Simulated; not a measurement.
## (AgCl)3(AgBr)1 [001] superlattice, started as rocksalt type: phonons and vibrational spectra

How does (AgCl)3(AgBr)1 [001] superlattice, started as rocksalt type vibrate, and is this structure a minimum?

Calculated with an electronic-structure code; DFT PBEsol, scalar-relativistic, plane waves, PAW.

The structure was built from a prototype and need not be the compound's stable phase.

### Step 1. The starting structure

Symmetry: P4/mmm, No. 123, tetragonal system. The conventional cell has a = 3.963 Å, b = 3.963 Å, c = 11.210 Å, α = 90.00°, β = 90.00°, γ = 90.00°. Nearest to Ag lie 5 Cl at 2.80 Å and 1 Br at 2.80 Å. Nearest to Ag lie 6 Cl at 2.80 Å. Nearest to Ag lie 4 Br at 2.80 Å and 2 Cl at 2.80 Å. Nearest to Br lie 6 Ag at 2.80 Å. Cl has 6 Ag at 2.80 Å nearest. Cl has 6 Ag at 2.80 Å nearest. Farther neighbours and most contacts between anions are not listed.

### Step 2. Bringing the structure to rest

Harmonic phonons are second derivatives at a point where the forces vanish, and they are wanted at zero stress, so atoms and cell are relaxed first.

Input file input.yaml:

```yaml
crystal:
  lattice:
    - [2.8025, 2.8025, 0.0]
    - [-2.8025, 2.8025, 0.0]
    - [0.0, 0.0, 11.21]
  atoms:
    - { symbol: Ag, position: [0.0, 0.0, 0.0] }
    - { symbol: Ag, position: [0.5, 0.5, 0.25] }
    - { symbol: Ag, position: [0.0, 0.0, 0.5] }
    - { symbol: Ag, position: [0.5, 0.5, 0.75] }
    - { symbol: Br, position: [0.0, 0.0, 0.75] }
    - { symbol: Cl, position: [0.5, 0.5, 0.0] }
    - { symbol: Cl, position: [0.0, 0.0, 0.25] }
    - { symbol: Cl, position: [0.5, 0.5, 0.5] }
kpoints:
  mp_grid: { grid: [8, 8, 4] }
hamiltonian:
  xc: pbesol
scf:
  occupations: { method: gaussian, width: 0.02 }
output:
  forces: true
  stress: true
  eigenvalues: true
  write_density: true
  write_potential: true
  elf: true
  volumetric_format: npy
relax:
  adjacent_minimum: "off"
  f_tol: 0.005
  max_steps: 80
  cell: { stress_tol: 0.05 }
```

The run is started by

```bash
> dft run input.yaml --threads 4 --pin off --max-ram 14336MiB --backend cpu --events-out ev --progress --plain --runs-dir out
```

Numbers of over 12 decimals in the logs are rounded to 6 here.

Log:

```text
Engine: dft, aarch64-unknown-linux-gnu
Pseudopotentials: kind: paw
Pseudopotential: Ag, paw, valence charge 19, recommended cutoff 420 eV (normal), Ag.paw
Pseudopotential: Br, paw, valence charge 7, recommended cutoff 420 eV (normal), Br.paw
Pseudopotential: Cl, paw, valence charge 7, recommended cutoff 420 eV (normal), Cl.paw
Functional definition: PBEsol
  exchange = pbesol_x
  correlation = pbesol_c
Crystal: 8 atoms, lattice volume = 176.087 Å³
Basis set: ecut = 420 eV, 3413 PW (Γ), exchange–correlation on 54×54×150 points (8 copies of the dense FFT grid, shifted against one another)
Bands: 63, of which v1, the nominal top of the filled ones, is band 52 counted from 1 (51 counted from 0)
Symmetry: 16 space group operations
Space group: P4/mmm (ITA 123), of the structure as read, at distance tolerance 5.6e-5 Å
k-points: 45 of 256
Non-local potential: Ag, projectors of the file, l = 0: 3, l = 1: 2, l = 2: 2, l = 3: 1
Non-local potential: Br, projectors of the file, l = 0: 2, l = 1: 2, l = 2: 2
Non-local potential: Cl, projectors of the file, l = 0: 2, l = 1: 2, l = 2: 2
PAW form: soft (Blöchl's): semilocal exchange-correlation on the pseudo side does not see the compensation charge
PAW frozen core: Ag, regenerated for the run's functional, and the local potential with it (the file was generated under x = pbe(κ = 0.804, μ = 0.219515), c = pbe(β = 0.066725))
PAW frozen core: Br, regenerated for the run's functional, and the local potential with it (the file was generated under x = pbe(κ = 0.804, μ = 0.219515), c = pbe(β = 0.066725))
PAW frozen core: Cl, regenerated for the run's functional, and the local potential with it (the file was generated under x = pbe(κ = 0.804, μ = 0.219515), c = pbe(β = 0.066725))
PAW one-centre angular grid: Ag, 590 points (default); XC on 64 Gauss nodes
PAW one-centre angular grid: Br, 110 points (default); XC on 64 Gauss nodes
PAW one-centre angular grid: Cl, 110 points (default); XC on 64 Gauss nodes
Initial density: superposition of atomic densities (neutral atoms: chi_scale 0, normalization atom), corrected by the library's trained network
Initial wavefunctions: pseudopotential atomic-orbital guess
Functional: x = pbesol(κ = 0.804, μ = 0.123457), c = pbesol(β = 0.046)
SCF iter   1: F=—  HF=-36010.572944 eV  |F-HF|=—  |Δ(HF+E_count)|=         —  Δρ=7.00e-3  dr2=9.46e-2  ethr=1.77e-3  ⟨swp⟩=6.4  Hψ=10433  notcnv=0  defer=7
preconditioner: auto → Resta (q_TF=auto, 2.499 Å⁻¹)  ε∞=6.9  [insulator: Δε(μ)=0.358 eV  Ē_g=9.752 eV  σ=0.020 eV  W_gap=1.00  n_scr=48 (ndim 8)  ℏωp=23.7 eV  f_vac=0.031  D(μ)=0.00/eV (n_scr^D=0)  ε∞_Penn≈6.9]
SCF iter   2: F=—  HF=-36010.548412 eV  |F-HF|=—  |Δ(HF+E_count)|=   2.45e-2  Δρ=2.43e-3  dr2=1.33e-2  ethr=9.10e-5  ⟨swp⟩=2.0  Hψ=4804  notcnv=0  defer=277
SCF iter   3: F=—  HF=-36010.544984 eV  |F-HF|=—  |Δ(HF+E_count)|=   3.43e-3  Δρ=8.27e-4  dr2=1.28e-3  ethr=1.28e-5  ⟨swp⟩=2.0  Hψ=4209  notcnv=0  defer=277
SCF iter   4: F=—  HF=-36010.544949 eV  |F-HF|=—  |Δ(HF+E_count)|=   3.54e-5  Δρ=2.76e-4  dr2=1.23e-4  ethr=1.23e-6  ⟨swp⟩=2.6  Hψ=4083  notcnv=0  defer=277
SCF iter   5: F=—  HF=-36010.545021 eV  |F-HF|=—  |Δ(HF+E_count)|=   7.23e-5  Δρ=5.95e-5  dr2=6.50e-6  ethr=1.18e-7  ⟨swp⟩=2.4  Hψ=3810  notcnv=0  defer=277
SCF iter   6: F=—  HF=-36010.545102 eV  |F-HF|=—  |Δ(HF+E_count)|=   8.12e-5  Δρ=1.44e-5  dr2=3.63e-7  ethr=6.25e-9  ⟨swp⟩=2.0  Hψ=4143  notcnv=0  defer=277
SCF iter   7: F=-36010.545103 eV  HF=-36010.545103 eV  |F-HF|=1.67e-8  |Δ(HF+E_count)|=   4.60e-7  Δρ=6.13e-6  dr2=5.33e-8  ethr=9.62e-11  ⟨swp⟩=14.6  Hψ=22680  notcnv=0
SCF 1 converged in 7 iterations: F = -36010.545103 eV  dr2 = 5.33e-8
  greatest PAW one-centre occupation: 1.001 electrons in one spin orbital (limit 2), on the Ag atom at site 3 (counted from 0), in its partial waves of l = 0
relax step   1: F+E_penalty+E_count = -36010.54510265 eV  Δ(F+E_penalty+E_count) = +0.000e0 eV  max|allowed force component| = 1.468e-1 eV/Å  Δτ_max = 0.0000 Å  P = -2.440 GPa  Ω = 176.087 Å³  (7 SCF iters, dr2 threshold 1.00e-7 eV, accepted)
Crystal: 8 atoms, lattice volume = 163.516 Å³
Basis set: ecut = 420 eV, 3245 PW (Γ), exchange–correlation on 54×54×150 points (8 copies of the dense FFT grid, shifted against one another)
Initial density: handed on by an earlier stage of this run
Initial wavefunctions: those handed on with the density
iter 1 solved again at ethr=1.67e-5 eV; its pass at ethr=3.10e-3 eV (dr2=1.74e-2 eV) is discarded
SCF iter   1: F=—  HF=-36010.629327 eV  |F-HF|=—  |Δ(HF+E_count)|=         —  Δρ=3.27e-3  dr2=1.72e-2  ethr=1.67e-5  ⟨swp⟩=3.1  Hψ=14166  notcnv=0
preconditioner: auto → Resta (q_TF=auto, 2.530 Å⁻¹)  ε∞=6.9  [insulator: Δε(μ)=0.413 eV  Ē_g=10.166 eV  σ=0.020 eV  W_gap=1.00  n_scr=48 (ndim 8)  ℏωp=24.6 eV  f_vac=0.013  D(μ)=0.00/eV (n_scr^D=0)  ε∞_Penn≈6.9]
SCF iter   2: F=—  HF=-36010.624360 eV  |F-HF|=—  |Δ(HF+E_count)|=   4.97e-3  Δρ=1.71e-3  dr2=3.81e-3  ethr=1.65e-5  ⟨swp⟩=2.5  Hψ=4402  notcnv=0
SCF iter   3: F=—  HF=-36010.623160 eV  |F-HF|=—  |Δ(HF+E_count)|=   1.20e-3  Δρ=3.58e-4  dr2=2.13e-4  ethr=3.66e-6  ⟨swp⟩=2.1  Hψ=4307  notcnv=0
SCF iter   4: F=—  HF=-36010.623146 eV  |F-HF|=—  |Δ(HF+E_count)|=   1.42e-5  Δρ=1.65e-4  dr2=3.51e-5  ethr=2.05e-7  ⟨swp⟩=2.0  Hψ=4224  notcnv=0
SCF iter   5: F=—  HF=-36010.623145 eV  |F-HF|=—  |Δ(HF+E_count)|=   5.56e-7  Δρ=3.88e-5  dr2=2.54e-6  ethr=3.37e-8  ⟨swp⟩=2.0  Hψ=4835  notcnv=0
SCF iter   6: F=-36010.623146 eV  HF=-36010.623146 eV  |F-HF|=3.92e-8  |Δ(HF+E_count)|=   1.16e-6  Δρ=9.90e-6  dr2=2.41e-7  ethr=7.69e-10  ⟨swp⟩=11.4  Hψ=21835  notcnv=0
SCF 2 converged in 6 iterations: F = -36010.623146 eV  dr2 = 2.41e-7
relax step   2: F+E_penalty+E_count = -36010.62314643 eV  Δ(F+E_penalty+E_count) = -7.804e-2 eV  max|allowed force component| = 3.676e-2 eV/Å  Δτ_max = 0.0557 Å  P = +1.333 GPa  Ω = 163.516 Å³  energy of the carried Pulay correction = +1.918e-3 eV  (6 SCF iters, dr2 threshold 8.00e-7 eV, accepted)
Crystal: 8 atoms, lattice volume = 167.525 Å³
Basis set: ecut = 420 eV, 3325 PW (Γ), exchange–correlation on 54×54×150 points (8 copies of the dense FFT grid, shifted against one another)
iter 1 solved again at ethr=1.10e-6 eV; its pass at ethr=3.10e-3 eV (dr2=1.14e-3 eV) is discarded
SCF iter   1: F=—  HF=-36010.638220 eV  |F-HF|=—  |Δ(HF+E_count)|=         —  Δρ=5.62e-4  dr2=1.13e-3  ethr=1.10e-6  ⟨swp⟩=3.0  Hψ=14577  notcnv=0
preconditioner: auto → Resta (q_TF=auto, 2.520 Å⁻¹)  ε∞=6.9  [insulator: Δε(μ)=0.390 eV  Ē_g=10.038 eV  σ=0.020 eV  W_gap=1.00  n_scr=48 (ndim 8)  ℏωp=24.3 eV  f_vac=0.020  D(μ)=0.00/eV (n_scr^D=0)  ε∞_Penn≈6.9]
SCF iter   2: F=—  HF=-36010.637956 eV  |F-HF|=—  |Δ(HF+E_count)|=   2.65e-4  Δρ=3.31e-4  dr2=3.11e-4  ethr=1.08e-6  ⟨swp⟩=1.1  Hψ=2847  notcnv=0
SCF iter   3: F=—  HF=-36010.637893 eV  |F-HF|=—  |Δ(HF+E_count)|=   6.32e-5  Δρ=7.62e-5  dr2=1.58e-5  ethr=2.99e-7  ⟨swp⟩=2.3  Hψ=4051  notcnv=0
SCF iter   4: F=—  HF=-36010.637891 eV  |F-HF|=—  |Δ(HF+E_count)|=   1.61e-6  Δρ=3.76e-5  dr2=2.29e-6  ethr=1.52e-8  ⟨swp⟩=2.1  Hψ=4140  notcnv=0
SCF iter   5: F=-36010.637891 eV  HF=-36010.637891 eV  |F-HF|=4.32e-9  |Δ(HF+E_count)|=   1.64e-8  Δρ=1.13e-5  dr2=2.41e-7  ethr=7.69e-10  ⟨swp⟩=11.8  Hψ=21811  notcnv=0
SCF 3 converged in 5 iterations: F = -36010.637891 eV  dr2 = 2.41e-7
relax step   3: F+E_penalty+E_count = -36010.63789090 eV  Δ(F+E_penalty+E_count) = -1.474e-2 eV  max|allowed force component| = 3.898e-2 eV/Å  Δτ_max = 0.0003 Å  P = -0.083 GPa  Ω = 167.525 Å³  energy of the carried Pulay correction = +1.291e-3 eV  (5 SCF iters, dr2 threshold 8.00e-7 eV, accepted)
[...]
relax step   4: F+E_penalty+E_count = -36010.63894196 eV  Δ(F+E_penalty+E_count) = -1.051e-3 eV  max|allowed force component| = 9.041e-3 eV/Å  Δτ_max = 0.0104 Å  P = -0.005 GPa  Ω = 167.314 Å³  energy of the carried Pulay correction = +1.324e-3 eV  (5 SCF iters, dr2 threshold 1.44e-7 eV, accepted)
[...]
relax step   5: F+E_penalty+E_count = -36010.63918636 eV  Δ(F+E_penalty+E_count) = -2.444e-4 eV  max|allowed force component| = 3.545e-3 eV/Å  Δτ_max = 0.0021 Å  P = +0.022 GPa  Ω = 167.245 Å³  energy of the carried Pulay correction = +1.334e-3 eV  (5 SCF iters, dr2 threshold 2.75e-8 eV, accepted)
Initial wavefunctions: pseudopotential atomic-orbital guess (no wavefunctions were taken with the density)
iter 1 solved again at ethr=8.36e-8 eV; its pass at ethr=3.10e-3 eV (dr2=8.69e-5 eV) is discarded
SCF iter   1: F=—  HF=-36010.637609 eV  |F-HF|=—  |Δ(HF+E_count)|=         —  Δρ=9.08e-5  dr2=2.11e-6  ethr=8.36e-8  ⟨swp⟩=4.1  Hψ=19483  notcnv=0
preconditioner: auto → Resta (q_TF=auto, 2.521 Å⁻¹)  ε∞=6.9  [insulator: Δε(μ)=0.421 eV  Ē_g=10.047 eV  σ=0.020 eV  W_gap=1.00  n_scr=48 (ndim 8)  ℏωp=24.4 eV  f_vac=0.019  D(μ)=0.00/eV (n_scr^D=0)  ε∞_Penn≈6.9]
SCF iter   2: F=—  HF=-36010.637657 eV  |F-HF|=—  |Δ(HF+E_count)|=   4.80e-5  Δρ=4.40e-5  dr2=6.20e-7  ethr=2.03e-9  ⟨swp⟩=2.0  Hψ=5175  notcnv=0
SCF iter   3: F=—  HF=-36010.637658 eV  |F-HF|=—  |Δ(HF+E_count)|=   5.24e-7  Δρ=1.53e-5  dr2=7.01e-8  ethr=5.96e-10  ⟨swp⟩=2.4  Hψ=5192  notcnv=0
SCF iter   4: F=—  HF=-36010.637658 eV  |F-HF|=—  |Δ(HF+E_count)|=   6.53e-8  Δρ=7.85e-7  dr2=7.44e-10  ethr=6.74e-11  ⟨swp⟩=2.0  Hψ=4180  notcnv=0
SCF iter   5: F=—  HF=-36010.637658 eV  |F-HF|=—  |Δ(HF+E_count)|=  4.58e-10  Δρ=2.80e-7  dr2=1.20e-10  ethr=1.00e-12  ⟨swp⟩=7.4  Hψ=15082  notcnv=0
SCF iter   6: F=-36010.637658 eV  HF=-36010.637658 eV  |F-HF|=0.00e0  |Δ(HF+E_count)|=  2.91e-11  Δρ=8.59e-8  dr2=2.17e-11  ethr=1.00e-12  ⟨swp⟩=6.0  Hψ=12961  notcnv=0
SCF 6 converged in 6 iterations: F = -36010.637658 eV  dr2 = 2.17e-11
relax step   6: F+E_penalty+E_count = -36010.63765794 eV  Δ(F+E_penalty+E_count) = +1.528e-3 eV  max|allowed force component| = 3.519e-3 eV/Å  Δτ_max = 0.0000 Å  P = +0.028 GPa  Ω = 167.245 Å³  stress off target by 4.28e-2 GPa  SCF on the basis re-selected at this cell (its energy is not comparable with the rows above)  (6 SCF iters)
basis re-selected at this cell: Δ(F+E_penalty+E_count) = +1.528e-3 eV, ΔP = +0.006 GPa vs the last step (what re-selecting the basis moved, of the pressure what is left beyond the Pulay correction that the steps carried, after the strain that the cell walked since its last selection, with what the two solves' SCF thresholds leave and, on support functions, any second-order correction that the steps lacked; it is no m [...]
SCF converged after 6 iterations
Free energy (F): -36010.637658 eV
Harris-Foulkes:  -36010.637658 eV  (|F-HF|=0.00e0)
Internal energy: -36010.637658 eV  (E = F + TS)
E sigma→0 (E₀):  -36010.637658 eV
Fermi energy:    9.292367 eV
--- Per-component energies (eV) ---
  E_band       = -1386.170519
  E_kinetic    = 2728.670040
  E_local      = -12704.031567  (includes V_loc(G=0)·N_el)
  E_nonlocal   = 503.567808
  E_hartree    = 5574.930996
  E_xc         = -1306.198424
  E_vxc        = -1394.952352  (∫ρ·V_xc dr)
  E_paw        = -19480.247678  (= ΣΔE_a)
  E_vpaw       = -1669.288047  (= ΣTr[D̂ρ^β])
  E_aug_tail   = 0.001479  (compensation charges beyond the density's cutoff)
  E_ewald      = -11328.948835
  E_core_change = 1.618523  (= ΣΔE_core)
  E_smearing   = -0.000000  (= −TS)
  E_closure    = -0.000000  (closes the sum)
  Σ components = -36010.637658   (vs F -36010.637658, Δ=0.00e0)
--- Forces (eV/Å), atoms counted from 1 ---
  atom   1  Ag     0.00000000     0.00000000     0.00237367
  atom   2  Ag     0.00000000    -0.00000000     0.00000000
  atom   3  Ag     0.00000000     0.00000000    -0.00237367
  atom   4  Ag     0.00000000    -0.00000000     0.00000000
  atom   5  Br     0.00000000     0.00000000     0.00000000
  atom   6  Cl     0.00000000     0.00000000     0.00351867
  atom   7  Cl     0.00000000    -0.00000000     0.00000000
  atom   8  Cl     0.00000000     0.00000000    -0.00351867
  max |Σ_I F_I| component: 4.34e-19 eV/Å
--- Stress (GPa, compression-positive) ---
        0.042825      -0.000000       0.000000
        0.000000       0.042825       0.000000
        0.000000       0.000000      -0.001979
  P = ⅓ Tr σ = 0.0279 GPa (0.279 kbar)
--- Band table (eV; the first three rows and the last of 45) ---
  k-point 0: bands = [... 48 lower, 6.9550, 6.9550, 7.2826, 7.2961, 9.5027, 10.7434, 12.1456, 12.4094, ... 7 higher]
  k-point 1: bands = [... 48 lower, 6.9086, 6.9086, 7.2352, 7.2565, 9.8255, 10.8864, 11.6335, 12.0560, ... 7 higher]
  k-point 2: bands = [... 48 lower, 6.8907, 7.0678, 7.0979, 7.1924, 10.5414, 10.7597, 11.2123, 11.5569, ... 7 higher]
  k-point 44: bands = [... 48 lower, 6.8578, 7.1845, 7.2139, 7.2746, 11.1457, 11.6490, 11.8141, 11.8271, ... 7 higher]
--- Relaxed structure (5 steps of the walk, 5 accepted, 1 SCFs on fresh bases) ---
  F+E_penalty+E_count = -36010.63765794 eV   max|allowed force component| = 3.519e-3 eV/Å   (the final SCF, on the basis selected at the relaxed cell)
  cell:  # Å, volume = 167.2445 Å³
    - [2.761891, 2.761891, 0.0]
    - [-2.761891, 2.761891, 0.0]
    - [0.0, 0.0, 10.962481]
  atoms:
    - { symbol: Ag, position: [0, 0, 0.00611178] }
    - { symbol: Ag, position: [0.5, 0.5, 0.25] }
    - { symbol: Ag, position: [0, 0, 0.493888] }
    - { symbol: Ag, position: [0.5, 0.5, 0.75] }
    - { symbol: Br, position: [0, 0, 0.75] }
    - { symbol: Cl, position: [0.5, 0.5, 0.0051622] }
    - { symbol: Cl, position: [0, 0, 0.25] }
    - { symbol: Cl, position: [0.5, 0.5, 0.494838] }
```

It took 47 s on 4 threads of Arm Neoverse V2, shared host; peak memory 0.76 GiB; 3 min of CPU time.

The steps of the relaxation:

| step | energy less that of the first step (eV) | largest force component (eV/Å) | pressure (GPa) | volume (Å³) |
| --- | --- | --- | --- | --- |
| 1 | 0.0000 | 0.1468 | -2.44 | 176.09 |
| 2 | -0.0780 | 0.0368 | 1.33 | 163.52 |
| 3 | -0.0928 | 0.0390 | -0.08 | 167.52 |
| 4 | -0.0938 | 0.0090 | -0.01 | 167.31 |
| 5 | -0.0941 | 0.0035 | 0.02 | 167.24 |
| 6* | -0.0926 | 0.0035 | 0.03 | 167.24 |

Relaxation steps marked * repeat the geometry before them on a plane-wave basis chosen anew for their cell, so energy and pressure can jump there.

The run keeps the 16 symmetry operations that it works with, so distortions that break them were not tested.

| conventional cell, symmetrised | before | after | change |
| --- | --- | --- | --- |
| a (Å) | 3.963 | 3.906 | -1.4 % |
| b (Å) | 3.963 | 3.906 | -1.4 % |
| c (Å) | 11.210 | 10.962 | -2.2 % |
| volume (Å³/atom) | 22.01 | 20.91 | -5.0 % |

The atoms that moved most (Å, as changes of fractional coordinates times the final cell):

| atom | dx | dy | dz | length |
| --- | --- | --- | --- | --- |
| Ag1 | 0.000 | 0.000 | 0.067 | 0.067 |
| Ag3 | 0.000 | 0.000 | -0.067 | 0.067 |
| Cl8 | 0.000 | 0.000 | -0.057 | 0.057 |
| Cl6 | 0.000 | 0.000 | 0.057 | 0.057 |

Final coordinates:

```cif
data_structure
_symmetry_space_group_name_H-M 'P 1'
_symmetry_Int_Tables_number 1
_cell_length_a 3.9059
_cell_length_b 3.9059
_cell_length_c 10.9625
_cell_angle_alpha 90.000
_cell_angle_beta 90.000
_cell_angle_gamma 90.000
_cell_volume 167.24
loop_
_atom_site_label
_atom_site_type_symbol
_atom_site_fract_x
_atom_site_fract_y
_atom_site_fract_z
_atom_site_occupancy
Ag1 Ag 0.00000 0.00000 0.00611 1
Ag2 Ag 0.50000 0.50000 0.25000 1
Ag3 Ag 0.00000 0.00000 0.49389 1
Ag4 Ag 0.50000 0.50000 0.75000 1
Br5 Br 0.00000 0.00000 0.75000 1
Cl6 Cl 0.50000 0.50000 0.00516 1
Cl7 Cl 0.00000 0.00000 0.25000 1
Cl8 Cl 0.50000 0.50000 0.49484 1
```

Numbers from this step:

* pressure: 0.02789 GPa
* gap on the k-mesh: 0.4213 eV
* volume per atom: 20.91 Å³
* direct gap on mesh: 2.207 eV

ELF in the ac plane at fractional y = 0.000, with atoms of Ag and Br and Cl within 0.2 Å of it. It is the smooth field of the valence electrons, not physical close to the nuclei.

Ten even steps from '0' (0.02) to '9' (0.85), each cell a mean:
```
77531000002467
43211000001133
22110000000112
88753100013678
68996200147997
01798310159950
13897310158972
99985200036899
55431000002345
21110000000112
65421000001245
98631000012468
87531000012468
54321000001245
11110000000111
76542000002466
99985100036999
47997200048996
68997200048998
99974100025799
33210000001233
32110000000122
76421000001356
98641000012478
```
Columns run along a (3.9 Å), rows up along c (11.0 Å). Atoms in or near the plane, at fractional coordinates: Ag at (0.00, 0.01), Ag at (0.00, 0.49), Br at (0.00, 0.75), Cl at (0.00, 0.25).

Electrostatic potential energy in the ac plane at fractional y = 0.000, with atoms of Ag and Br and Cl within 0.2 Å of it. With pseudopotentials it is smooth inside the atoms' cores, unlike the true potential.

Ten even steps from '_' (-49 eV) to '@' (14 eV), each cell a mean:
```
----++##@@@@@@@@@@@@%%**==--
**##%%@@@@@@@@@@@@@@@@%%##**
@@@@@@@@@@@@@@@@@@@@@@@@@@@@
%%%%@@@@@@@@@@@@@@@@@@@@%%%%
..::++%%@@@@@@@@@@@@@@##==..
____..**@@@@@@@@@@@@%%++____
____::##@@@@@@@@@@@@%%**..__
==++##@@@@@@@@@@@@@@@@%%##++
@@@@@@@@@@@@@@@@@@@@@@@@@@@@
%%%%@@@@@@@@@@@@@@@@@@@@@@%%
==++**%%@@@@@@@@@@@@@@%%**++
::--==##%%@@@@@@@@@@%%**==--
::--==##@@@@@@@@@@@@%%**==--
++++##%%@@@@@@@@@@@@@@%%**++
%%@@@@@@@@@@@@@@@@@@@@@@@@%%
%%%%@@@@@@@@@@@@@@@@@@@@@@%%
--==##@@@@@@@@@@@@@@@@%%**==
__..--##@@@@@@@@@@@@@@**::__
....==%%@@@@@@@@@@@@@@##--..
****%%@@@@@@@@@@@@@@@@@@##**
@@@@@@@@@@@@@@@@@@@@@@@@@@@@
####%%@@@@@@@@@@@@@@@@@@%%##
====**%%@@@@@@@@@@@@@@##++==
::--==**%%@@@@@@@@@@%%**--::
```
Columns run along a (3.9 Å; values clipped at the 3rd and 97th percentile), rows up along c (11.0 Å). Atoms in or near the plane, at fractional coordinates: Ag at (0.00, 0.01), Ag at (0.00, 0.49), Br at (0.00, 0.75), Cl at (0.00, 0.25).

Valence density in the ac plane at fractional y = 0.000, with atoms of Ag and Br and Cl within 0.2 Å of it. It is the smooth field of the valence electrons, not physical close to the nuclei.

Ten steps, logarithmic in the rise over the least value, from '0' (0 e/Å³) to '9' (19 e/Å³), each cell a mean:
```
88631000002478
54310000000234
11100000000011
22210000000122
44321000011334
23432100012342
33432100012343
33321000001233
22100000000112
22100000000112
76421000001356
99741000012579
98641000002579
65421000001246
22100000000112
22110000000122
44321000001244
24432000012344
44431000012344
43311000001233
21100000000112
43210000000123
87531000001367
99742000012589
```
Columns run along a (3.9 Å), rows up along c (11.0 Å). Atoms in or near the plane, at fractional coordinates: Ag at (0.00, 0.01), Ag at (0.00, 0.49), Br at (0.00, 0.75), Cl at (0.00, 0.25).

In this step the volume went from 22.01 to 20.91 Å³/atom.

[end of part 1 of 3]

[Logs are printed without paths, hosts, clocks, repeated set-up lines and the standing remarks that a program may print on its own settings, such as how far it seeks lower states.]

[Hosts, paths, dates, database ids (printed as entryN), source tags and the programs' standing remarks are cut or masked in the printed files.]
